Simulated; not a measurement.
## SnSe2 (1T monolayer): the gap up the ladder of methods

Aim: the gap of SnSe2 (1T monolayer) at several levels of theory on one structure, with the time that each takes.

Calculated with an electronic-structure code; density functionals, hybrids and G0W0, plane waves, PAW.

Report form: the programs' logs are mostly left out.

**1. The starting structure**

The cell holds 3 atoms: 1 Sn and 2 Se. Its edges and angles: a = 3.829 Å, b = 3.829 Å, c = 29.600 Å, α = 90.0°, β = 90.0°, γ = 120.0°. It derives from Se2Sn1. Vacuum lies along c.

The structure was relaxed with PBE-D3(BJ). At the settings of the band run the largest force is still 0.08 eV/Å. The runs that relaxed it are not among those shown. The Coulomb interaction is cut off across the vacuum.

The logs state that the PAW files were generated under PBE.

**2. PBE on the 6×6×1 mesh**

Levels along a band path and on the mesh show where this functional puts the band edges.

This step: DFT, PBE, plane waves, PAW; PAW set soft_1.

The input, input.yaml:

```yaml
crystal:
  lattice:
    - [3.8291208145, 0.0, 0.0]
    - [-1.9145604073, 3.3161158995, 0.0]
    - [0.0, 0.0, 29.6]
  atoms:
    - { symbol: Sn, position: [0.0, 0.0, 0.5] }
    - { symbol: Se, position: [0.3333333333, 0.6666666667, 0.5539893705] }
    - { symbol: Se, position: [0.6666666667, 0.3333333333, 0.4460106295] }
  periodic: [true, true, false]
kpoints:
  mp_grid: { grid: [6, 6, 1] }
  band_path:
    path:
      - [0, 0, 0]
      - [0.5, 0, 0]
      - [0.3333333333333, 0.3333333333333, 0]
      - [0, 0, 0]
    npoints: 10
hamiltonian:
  xc: pbe
  pseudopotentials: { kind: paw, paw: { folder: soft_1 } }
scf:
  occupations: { method: fermi_dirac, width: 0.02 }
  n_extra_bands: 5
output:
  eigenvalues: true
  forces: true
  stress: true
  write_density: true
  write_potential: true
  elf: true
  volumetric_format: npy
```

The run is started by

```
> dft run input.yaml --threads 3 --pin off --max-ram 92160MiB --backend cuda --events-out ev --progress --plain --runs-dir out --devices 1 --max-vram 13GiB
```

Wall time 16 s (1 × NVIDIA H100 80GB HBM3 (shared by 6 runs) with 3 threads of AMD EPYC 7R13 (Zen 3), shared host); peak memory 1 GiB; 23 s of CPU time.

Numbers from this step:

| Property | Result |
| --- | --- |
| filled bands | 23 |
| gap | 0.7749 eV |
| valence top at | k = (0.100, 0.000, 0.000) |
| conduction bottom at | M |
| least direct gap | 1.118 eV |
| cell height | 29.60 Å |
| thickness between outer atoms | 3.196 Å |
| ionisation potential (top face) | 5.970 eV |
| electron affinity (top face) | 5.195 eV |

Over mesh and path the gap is 0.775 eV, from k = (0.100, 0.000, 0.000) to k = (0.500, 0.000, 0.000). The least direct gap found is 1.118 eV, at k = (0.500, 0.000, 0.000). On the 6×6×1 mesh alone the same run gives 0.786 eV, so that mesh misses an edge of PBE: 0.786 − 0.775 = +0.011 eV.

**3. PBE+SOC on the 6×6×1 mesh**

This run has two-component orbitals with spin-orbit coupling.

This step: DFT, PBE with spin-orbit coupling, plane waves, PAW; PAW set soft_1.

The input, input.yaml:

```yaml
crystal:
  lattice:
    - [3.8291208145, 0.0, 0.0]
    - [-1.9145604073, 3.3161158995, 0.0]
    - [0.0, 0.0, 29.6]
  atoms:
    - { symbol: Sn, position: [0.0, 0.0, 0.5] }
    - { symbol: Se, position: [0.3333333333, 0.6666666667, 0.5539893705] }
    - { symbol: Se, position: [0.6666666667, 0.3333333333, 0.4460106295] }
  periodic: [true, true, false]
kpoints:
  mp_grid: { grid: [6, 6, 1] }
  band_path:
    path:
      - [0.0, 0.0, 0.0]
      - [0.5, 0.0, 0.0]
      - [0.3333333333, 0.3333333333, 0.0]
      - [0.1, 0.0, 0.0]
    npoints: 1
hamiltonian:
  xc: pbe
  pseudopotentials: { kind: paw_fr, paw: { folder: soft_1 } }
scf:
  occupations: { method: fermi_dirac, width: 0.02 }
  n_extra_bands: 10
magnetization:
  noncollinear: true
  spin_orbit: true
output:
  eigenvalues: true
  forces: true
  stress: true
```

The job ended after 9 s (1 × NVIDIA H100 80GB HBM3 (shared by 6 runs) with 3 threads; peak memory 1.1 GiB).

This step gave:

```yaml
gap: 0.7295 eV
valence_top_at: Γ
conduction_bottom_at: M
least_direct_gap: 1.104 eV
cell_height: 29.60 Å
thickness_between_outer_atoms: 3.196 Å
ionisation_potential_top_face: 5.906 eV
electron_affinity_top_face: 5.177 eV
```

Over mesh and listed points the gap is 0.730 eV, from k = Γ to k = (0.500, 0.000, 0.000). The least direct gap found is 1.104 eV, at k = (0.500, 0.000, 0.000). PBE+SOC against PBE: 0.730 − 0.775 = −0.045 eV. Mesh, set of files and cutoff are the same, but the valence top lies at another k point, so this need not be the shift of one pair of states. The spin-orbit run sees mesh and listed points alone, so its gap is an upper bound: the coupling can move an edge off these points, and the change over the zone, its sign included where it is small, is not known.

**4. HSE06 on the 6×6×1 mesh**

HSE06 mixes in a quarter of exact exchange at short range.

This step: DFT, HSE06, plane waves, PAW; PAW set soft_1.

input.yaml, the sections that differ from step 3:

```yaml
hamiltonian:
  xc: hse06
  pseudopotentials: { kind: paw, paw: { folder: soft_1 } }
scf:
  occupations: { method: fixed }
  n_extra_bands: 5
output:
  eigenvalues: true
  write_density: true
  write_potential: true
  elf: true
  volumetric_format: npy
# crystal, kpoints: as in step 3
# magnetization: removed
```

Elapsed: 36 s, on 1 × NVIDIA H100 80GB HBM3 (shared by 6 runs) with 3 threads; peak memory 1.5 GiB.

Numbers from this step:

```yaml
gap: 1.410 eV
valence_top_at: k = (0.100, 0.000, 0.000)
conduction_bottom_at: M
least_direct_gap: 1.788 eV
ionisation_potential_top_face: 6.513 eV
electron_affinity_top_face: 5.103 eV
exact_exchange_fraction: 0.25
```

Over mesh and listed points the gap is 1.410 eV, from k = (0.100, 0.000, 0.000) to k = (0.500, 0.000, 0.000). The least direct gap found is 1.788 eV, at k = (0.500, 0.000, 0.000). On the 6×6×1 mesh alone the same run gives 1.421 eV, so that mesh misses an edge of HSE06: 1.421 − 1.410 = +0.011 eV. HSE06 against PBE: 1.410 − 0.775 = +0.635 eV, with the same mesh, files and cutoff, and both edges at the same k points. The program's warnings for this run: xc potential rough in thin density.

**5. G0W0@PBE, 6×6×1 mesh, 499 empty bands, screening to 70 eV, PAW set soft_1 files**

G0W0 replaces the xc potential by a self-energy built once from the orbitals of the start. Levels are corrected in the window of bands that the input names, at points of the mesh.

This step: G0W0 on PBE, plane waves, PAW; PAW set soft_1.

The input, input.yaml:

```yaml
crystal:
  lattice:
    - [3.8291208145, 0.0, 0.0]
    - [-1.9145604073, 3.3161158995, 0.0]
    - [0.0, 0.0, 29.6]
  atoms:
    - { symbol: Sn, position: [0.0, 0.0, 0.5] }
    - { symbol: Se, position: [0.3333333333, 0.6666666667, 0.5539893705] }
    - { symbol: Se, position: [0.6666666667, 0.3333333333, 0.4460106295] }
  periodic: [true, true, false]
kpoints:
  mp_grid: { grid: [6, 6, 1] }
hamiltonian:
  xc: pbe
  pseudopotentials: { kind: paw, paw: { folder: soft_1 } }
scf:
  occupations: { method: fixed }
  convergence: { dr2_threshold: 1.0e-10 }
gw:
  n_empty_bands: 499
  ecut_chi: 70.0
  qp_bands: [v2, c2]
  qp_kpoints: band_edges
  screening: { model: contour_deformation }
```

Elapsed: 54 s, on 1 × NVIDIA H100 80GB HBM3 (shared by 6 runs) with 3 threads; peak memory 2 GiB.

Numbers from this step:

| Property | Result |
| --- | --- |
| bands summed | 522 |
| plane waves in the screening matrix | 527 |
| G0W0 gap over the corrected points | 1.712 eV |
| k of the valence top | 0, 0.1667, 0 |
| k of the conduction bottom | 0, -0.5, 0 |
| starting gap on the mesh | 0.7858 eV |
| Z at the valence top | 0.7142 |
| Z at the conduction bottom | 0.7422 |
| least direct G0W0 gap over the corrected points | 2.073 eV |

Over 6 of 7 irreducible mesh points the G0W0 gap is 1.712 eV, from k = (0.000, 0.167, 0.000) to k = (0.000, -0.500, 0.000). The PBE gap of this run on the mesh is 0.786 eV. The two states that bound the G0W0 gap lie that far apart at the start, so the correction of the gap is 1.712 − 0.786 = +0.926 eV.

**6. Gap and time by level**

Each gap is the least one over the points named; times are wall times on shared hosts, not benchmarks. A G0W0 time includes the run's own self-consistent start. Runs with listed points see these and the mesh alone, so an edge that moves elsewhere is missed. Rows marked * are further runs, not shown as steps, whose inputs differ from the G0W0 step on the same start in the columns given; solver thresholds can differ too. Symmetry makes (0.500, 0.000, 0.000) and (0.000, -0.500, 0.000) one point.

```
    level   mesh       files, cutoff  bands summed, screening                          points  gap (eV)            valence top       conduction bottom  least direct gap (eV)  time
      PBE  6×6×1  soft_1 PAW, 420 eV                        -                   mesh and path     0.775  (0.100, 0.000, 0.000)   (0.500, 0.000, 0.000)                  1.118  16 s
  PBE+SOC  6×6×1  soft_1 PAW, 420 eV                        -          mesh and listed points     0.730                      Γ   (0.500, 0.000, 0.000)                  1.104   9 s
    HSE06  6×6×1  soft_1 PAW, 420 eV                        -          mesh and listed points     1.410  (0.100, 0.000, 0.000)   (0.500, 0.000, 0.000)                  1.788  36 s
G0W0@PBE*  6×6×1  soft_1 PAW, 420 eV               222, 38 eV  6 of 7 irreducible mesh points     1.687  (0.000, 0.167, 0.000)  (0.000, -0.500, 0.000)                  2.070  26 s
 G0W0@PBE  6×6×1  soft_1 PAW, 420 eV               522, 70 eV  6 of 7 irreducible mesh points     1.712  (0.000, 0.167, 0.000)  (0.000, -0.500, 0.000)                  2.073  54 s
```

**7. Summary of results**

```yaml
pbe_over_mesh_and_path: 0.775 eV
pbe_soc_over_mesh_and_listed_points: 0.730 eV
hse06_over_mesh_and_listed_points: 1.410 eV
g0w0_pbe_522_bands_6x6x1_over_6_of_7_irreducible_mesh_points: 1.712 eV
known_limits: finite bands, screening cutoff and k mesh; no spin-orbit coupling in G0W0; screening cutoff under 40 eV in some runs
```

In words: The rows run from 0.730 eV (PBE+SOC) to 1.712 eV (G0W0@PBE (522 bands, 6×6×1)). They differ in bands and screening cutoff of G0W0 and the points over which the gap was sought as well as in level, so only pairs that share these are like for like. HSE06 against PBE: 1.410 − 0.775 = +0.635 eV, with the same mesh, files and cutoff, and both edges at the same k points. G0W0@PBE (522 bands, 6×6×1) moves the gap of its own start on the mesh by 1.712 − 0.786 = +0.926 eV, between the same two levels. Over mesh and path, PBE puts the valence top at k = (0.100, 0.000, 0.000), where no G0W0 correction was computed. The G0W0 gap over the whole zone is therefore not known from this run; at its settings it can only be equal to or under the 1.712 eV found, and no correction is carried over from another point. For the start itself the gap is 0.775 eV over mesh and path and 0.786 eV on the mesh of the G0W0 run. What spin-orbit coupling does to the G0W0 levels was not computed, so no sum with the G0W0 gap is formed. For G0W0@PBE: from 222 bands and 38 eV to 522 bands and 70 eV the gap moves by 1.712 − 1.687 = +0.025 eV; bands and screening cutoff rise together, so their parts are not told apart. Two runs can't test a law of convergence, so the limit is not known. The G0W0 runs are scalar-relativistic. No pair of G0W0 runs that differ in the mesh alone is shown (6×6×1 is a supercell whose nearest images lie 23 Å apart), so the error from the mesh is not known here. G0W0 is shown with one set of atomic data (soft_1 PAW), so the error from the files is not known here. A screening cutoff under 40 eV is crude: G0W0@PBE with 222 bands at 38 eV.

[Paths, hosts, dates, memory and timing lines, banners, echoed tables and standing remarks are left out of the program output.]

[Logs are printed without paths, hosts, clocks, repeated set-up lines and the standing remarks that a program may print on its own settings, such as how far it seeks lower states.]

[Runs of the session that timed out or met a known fault of the program may be left out.]

[Cells called generated may have been cut or substituted from an entry of the Crystallography Open Database or the Materials Project.]

[Hosts, paths, dates, database ids (printed as entryN), source tags and the programs' standing remarks are cut or masked in the printed files.]
